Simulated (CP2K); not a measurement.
# Near-edge X-ray absorption of indole by TDDFT

Where do the core excitations of indole lie (N K edge), and which settings decide that?

Method: linear-response TDDFT with core-valence separation, all-electron GAPW, in CP2K 2026.2.

Most raw output is cut from this account.

### 1. The structure

Bond lengths: C1–C2 1.393 Å, C2–C3 1.398 Å, C3–C4 1.400 Å, C4–N5 1.377 Å, N5–C6 1.370 Å, C6–C7 1.376 Å, C4–C8 1.395 Å, C7–C8 1.422 Å, C1–C9 1.400 Å, C8–C9 1.408 Å, C1–H10 1.087 Å, C2–H11 1.088 Å, C3–H12 1.085 Å, N5–H13 1.010 Å. Angles: C1–C2–C3 121.1°, C1–C2–H11 119.5°, C3–C2–H11 119.4°, C2–C1–C9 120.7°, C2–C1–H10 119.8°, C9–C1–H10 119.5°, C2–C3–C4 117.5°, C2–C3–H12 120.8°, C4–C3–H12 121.6°, C3–C4–N5 130.3°, C3–C4–C8 122.7°, N5–C4–C8 107.1°, C4–N5–C6 110.2°, C4–N5–H13 124.5°.

### 2. Geometry

The start structure is a rough guess, built from the bonding pattern.

The input, run.inp:

```
&GLOBAL
  PROJECT mol
  RUN_TYPE GEO_OPT
  PRINT_LEVEL LOW
  PREFERRED_DIAG_LIBRARY SCALAPACK
&END GLOBAL
&MOTION
  &GEO_OPT
    OPTIMIZER BFGS
    MAX_ITER 60
    MAX_FORCE 6.0E-4
    MAX_DR 6.0E-3
    RMS_DR 3.0E-3
  &END GEO_OPT
&END MOTION
&FORCE_EVAL
  &DFT
    BASIS_SET_FILE_NAME BASIS_MOLOPT_UZH
    POTENTIAL_FILE_NAME POTENTIAL_UZH
    CHARGE 0
    &MGRID
      CUTOFF 320
      REL_CUTOFF 40
    &END MGRID
    &SCF
      EPS_SCF 1.0E-6
      MAX_SCF 60
    &END SCF
    &XC
      &XC_FUNCTIONAL PBE
      &END XC_FUNCTIONAL
    &END XC
  &END DFT
  &SUBSYS
    &CELL
      ABC 14 14 14
      PERIODIC XYZ
    &END CELL
    &TOPOLOGY
      &CENTER_COORDINATES
      &END CENTER_COORDINATES
    &END TOPOLOGY
    &COORD
      C    -2.153800   -0.512700   -0.016000
      C    -2.021000    0.858500    0.193200
      C    -0.760300    1.460900    0.249600
      C     0.359000    0.635800    0.088200
      N     1.700700    0.944400    0.096600
      C     2.448400   -0.186200   -0.101300
      C     1.580600   -1.245300   -0.240400
      C     0.256400   -0.739600   -0.122600
      C    -1.023900   -1.323500   -0.175500
      H    -3.144000   -0.959800   -0.056300
      H    -2.911600    1.471000    0.314800
      H    -0.660900    2.528800    0.412700
      H     2.072900    1.874200    0.230100
      H     3.528700   -0.139800   -0.126000
      H     1.864200   -2.275600   -0.409000
      H    -1.135300   -2.391200   -0.338200
    &END COORD
    &KIND C
      BASIS_SET TZV2P-MOLOPT-PBE-GTH-q4
      POTENTIAL GTH-PBE-q4
    &END KIND
    &KIND N
      BASIS_SET TZV2P-MOLOPT-PBE-GTH-q5
      POTENTIAL GTH-PBE-q5
    &END KIND
    &KIND H
      BASIS_SET TZV2P-MOLOPT-PBE-GTH-q1
      POTENTIAL GTH-PBE-q1
    &END KIND
  &END SUBSYS
&END FORCE_EVAL
```

The run is started by

```bash
> OMP_NUM_THREADS=2 cp2k.psmp -i run.inp -o run.out
```

Elapsed: 3 min, on 2 threads of Intel Xeon 6975P-C (Granite Rapids), shared host; peak memory 1.6 GiB; 5 min of CPU time.

The optimisation converged. Bond lengths (Å): C1–C2 1.413, C1–C9 1.391, C2–C3 1.393, C3–C4 1.400, C4–N5 1.382, C4–C8 1.427, N5–C6 1.386, C6–C7 1.376, C7–C8 1.436, C8–C9 1.408, C–H 1.084 to 1.091, N–H 1.012.

### 3. N K edge, PBEh(45%), aug-cc-pVDZ

One atom of each bonding pattern is excited: N5 (bonded to 2 C and H).

The input, run.inp:

```
&GLOBAL
  PROJECT mol
  RUN_TYPE ENERGY
  PRINT_LEVEL LOW
  PREFERRED_DIAG_LIBRARY SCALAPACK
&END GLOBAL
&FORCE_EVAL
  &DFT
    BASIS_SET_FILE_NAME EMSL_BASIS_SETS
    POTENTIAL_FILE_NAME POTENTIAL
    AUTO_BASIS RI_XAS MEDIUM
    CHARGE 0
    &MGRID
      CUTOFF 300
      REL_CUTOFF 50
      NGRIDS 5
    &END MGRID
    &QS
      METHOD GAPW
    &END QS
    &POISSON
      PERIODIC NONE
      PSOLVER WAVELET
    &END POISSON
    &SCF
      SCF_GUESS ATOMIC
      EPS_SCF 1.0E-07
      MAX_SCF 60
    &END SCF
    &XC
      &XC_FUNCTIONAL
        &HYB_GGA_XC_PBEH
          _BETA 0.45
        &END HYB_GGA_XC_PBEH
      &END XC_FUNCTIONAL
      &HF
        FRACTION 0.45
        &MEMORY
          MAX_MEMORY 6000
        &END MEMORY
      &END HF
    &END XC
    &XAS_TDP
      &DONOR_STATES
        DEFINE_EXCITED BY_INDEX
        ATOM_LIST 5
        STATE_TYPES 1s
        N_SEARCH 9
        LOCALIZE
      &END DONOR_STATES
      TAMM_DANCOFF T
      N_EXCITED 30
      GRID N 150 200
      &KERNEL
        RI_REGION 3
        &XC_FUNCTIONAL
          &HYB_GGA_XC_PBEH
            _BETA 0.45
          &END HYB_GGA_XC_PBEH
        &END XC_FUNCTIONAL
        &EXACT_EXCHANGE
          FRACTION 0.45
        &END EXACT_EXCHANGE
      &END KERNEL
    &END XAS_TDP
    &LOCALIZE
    &END LOCALIZE
  &END DFT
  &SUBSYS
    &CELL
      ABC 15 15 15
      PERIODIC NONE
    &END CELL
    &TOPOLOGY
      &CENTER_COORDINATES
      &END CENTER_COORDINATES
    &END TOPOLOGY
    &COORD
      C    -2.149052   -0.523338   -0.016128
      C    -2.019461    0.867352    0.195365
      C    -0.767242    1.474758    0.252557
      C     0.354269    0.653708    0.088881
      N     1.701158    0.963677    0.094105
      C     2.442773   -0.190317   -0.103061
      C     1.589064   -1.260830   -0.243385
      C     0.250829   -0.753763   -0.124380
      C    -1.030602   -1.335491   -0.176257
      H    -3.145572   -0.962876   -0.055699
      H    -2.914789    1.476724    0.317098
      H    -0.667385    2.548304    0.416346
      H     2.087848    1.888541    0.232478
      H     3.526248   -0.148126   -0.127542
      H     1.885070   -2.290576   -0.410838
      H    -1.143157   -2.407748   -0.339538
    &END COORD
    &KIND C
      BASIS_SET aug-cc-pVDZ
      POTENTIAL ALL
    &END KIND
    &KIND N
      BASIS_SET aug-cc-pVDZ
      POTENTIAL ALL
    &END KIND
    &KIND H
      BASIS_SET aug-cc-pVDZ
      POTENTIAL ALL
    &END KIND
  &END SUBSYS
&END FORCE_EVAL
```

Run time: 2.5 min. Hardware: 2 threads; peak memory 4.2 GiB; 4.5 min of CPU time.

270 basis functions. The leading line of an atom is its first one with 35 % of the strongest within 2.5 eV of its lowest line over the strength cut. The first lines with a strength over 0.0015, states within 0.01 eV together:

```csv
atom,energy (eV),states,"strength, one atom"
N5 (bonded to 2 C and H),398.36,1,0.0262
,399.01,1,0.0147
,399.88,1,0.0030
,400.91,1,0.0016
,401.50,1,0.0029
,401.61,1,0.0023
,402.00,1,0.0018
```

On this uncorrected scale the thresholds (GW2X ionisation energy less its shift, from the run below) lie at N5 401.7 eV; lines above them are discretised continuum.

Broadened with Gaussians of full width 0.5 eV, alike atoms added (oscillator strength per eV; rows of zeros left out):

```csv
E (eV),sum
397.75,0.001
398.00,0.012
398.25,0.043
398.50,0.041
398.75,0.022
399.00,0.028
399.25,0.015
399.50,0.003
399.75,0.005
400.00,0.005
400.25,0.001
400.50,0.001
400.75,0.004
401.00,0.004
401.25,0.006
401.50,0.012
401.75,0.010
402.00,0.008
402.25,0.015
402.50,0.034
402.75,0.036
403.00,0.019
403.25,0.015
403.50,0.016
403.75,0.024
404.00,0.040
404.25,0.038
404.50,0.019
```

### 4. GW2X correction, N K edge

Changed: GW2X switched on. The orbitals of the earlier run with this functional and basis are copied in, so most of the SCF is skipped.

run.inp, as its differences from that of step 3:

```diff
@@ -25,3 +25,3 @@
     &SCF
-      SCF_GUESS ATOMIC
+      SCF_GUESS RESTART
       EPS_SCF 1.0E-07
@@ -64,2 +64,4 @@
       &END KERNEL
+      &GW2X
+      &END GW2X
     &END XAS_TDP
```

Elapsed: 48 s, on 2 threads; peak memory 4.4 GiB; 87 s of CPU time.

The closing ENERGY line (-361.490 Ha) differs from the SCF total energy (-363.471 Ha); it is printed after the GW2X step and isn't used here.

Against PBEh(45%) in aug-cc-pVDZ, the leading line moves by +4.68 eV, to 403.04 eV.

```csv
atom,GW2X shift (eV),core ionisation energy (eV),leading line (eV),term value (eV)
N5,4.68,406.42,403.04,3.38
```

### 5. Another basis, N K edge

Changed: basis from aug-cc-pVDZ to pc-1.

run.inp, as its differences from that of step 3:

```diff
@@ -96,3 +96,3 @@
     &KIND C
-      BASIS_SET aug-cc-pVDZ
+      BASIS_SET pc-1
       POTENTIAL ALL
@@ -100,3 +100,3 @@
     &KIND N
-      BASIS_SET aug-cc-pVDZ
+      BASIS_SET pc-1
       POTENTIAL ALL
@@ -104,3 +104,3 @@
     &KIND H
-      BASIS_SET aug-cc-pVDZ
+      BASIS_SET pc-1
       POTENTIAL ALL
```

Run time: 81 s. Hardware: 2 threads; peak memory 1.9 GiB; 2.1 min of CPU time.

Against PBEh(45%) in aug-cc-pVDZ, the leading line moves by -0.47 eV, to 397.89 eV. The next line of N5 over the strength cut lies 1.12 eV higher, against 0.65.

```
                    atom  energy (eV)  states  strength, one atom
N5 (bonded to 2 C and H)       397.89       1              0.0271
                               399.01       1              0.0213
                               399.48       1              0.0036
                               401.78       1              0.0090
```

### 6. Full TDDFT, N K edge

Changed: the Tamm–Dancoff approximation dropped. The orbitals of the earlier run with this functional and basis are copied in, so most of the SCF is skipped.

run.inp, as its differences from that of step 3:

```diff
@@ -25,3 +25,3 @@
     &SCF
-      SCF_GUESS ATOMIC
+      SCF_GUESS RESTART
       EPS_SCF 1.0E-07
@@ -50,3 +50,3 @@
       &END DONOR_STATES
-      TAMM_DANCOFF T
+      TAMM_DANCOFF F
       N_EXCITED 30
```

Run time: 46 s. Hardware: 2 threads; peak memory 4.2 GiB; 84 s of CPU time.

Against PBEh(45%) in aug-cc-pVDZ, the leading lines stay where they were.

### 7. Another input, N K edge

In this try the input is made faulty on purpose, to show what that does.

run.inp, as its differences from that of step 3:

```diff
@@ -25,3 +25,3 @@
     &SCF
-      SCF_GUESS ATOMIC
+      SCF_GUESS RESTART
       EPS_SCF 1.0E-07
@@ -52,3 +52,3 @@
       N_EXCITED 30
-      GRID N 150 200
+      GRID N 10 15
       &KERNEL
```

The job ended after 44 s (2 threads; peak memory 4 GiB).

The input has a fault: the atomic grid of the kernel is far too coarse. Against PBEh(45%) in aug-cc-pVDZ, the leading line moves by +0.01 eV, to 398.37 eV.

```
                    atom  energy (eV)  states  strength, one atom
N5 (bonded to 2 C and H)       398.37       1              0.0260
                               399.02       1              0.0146
                               399.88       1              0.0030
                               400.91       1              0.0015
```

### 8. The N K edge level by level

```csv
level,exact exchange (%),N5 (eV)
PBEh(45%),45,398.36
PBEh(45%) + GW2X,45,403.04
```

Leading lines.

### 9. Results

- N 1s ionisation energy, PBEh(45%) + GW2X: N5 406.42 eV
- N K edge, leading lines, PBEh(45%) + GW2X: N5 403.04 eV

In words: Not shown: BHandHLYP + GW2X at the N K edge and BHandHLYP at the N K edge, which gave a spurious low root or one that runs against the share of exact exchange. Lines are vertical, at one geometry, with no vibrational structure. GW2X ionisation energies and lines can be off by 1 to 2 eV either way, and a good line position may hide errors that cancel. These values hold no scalar relativity, about 0.2 eV for N 1s. Rydberg lines, and the discretised continuum above threshold, depend on the basis and the box.

[Logs are printed without paths, hosts, clocks, repeated set-up lines and the standing remarks that a program may print on its own settings, such as how far it seeks lower states.]

[Hosts, paths, dates, database ids (printed as entryN), source tags and the programs' standing remarks are cut or masked in the printed files.]
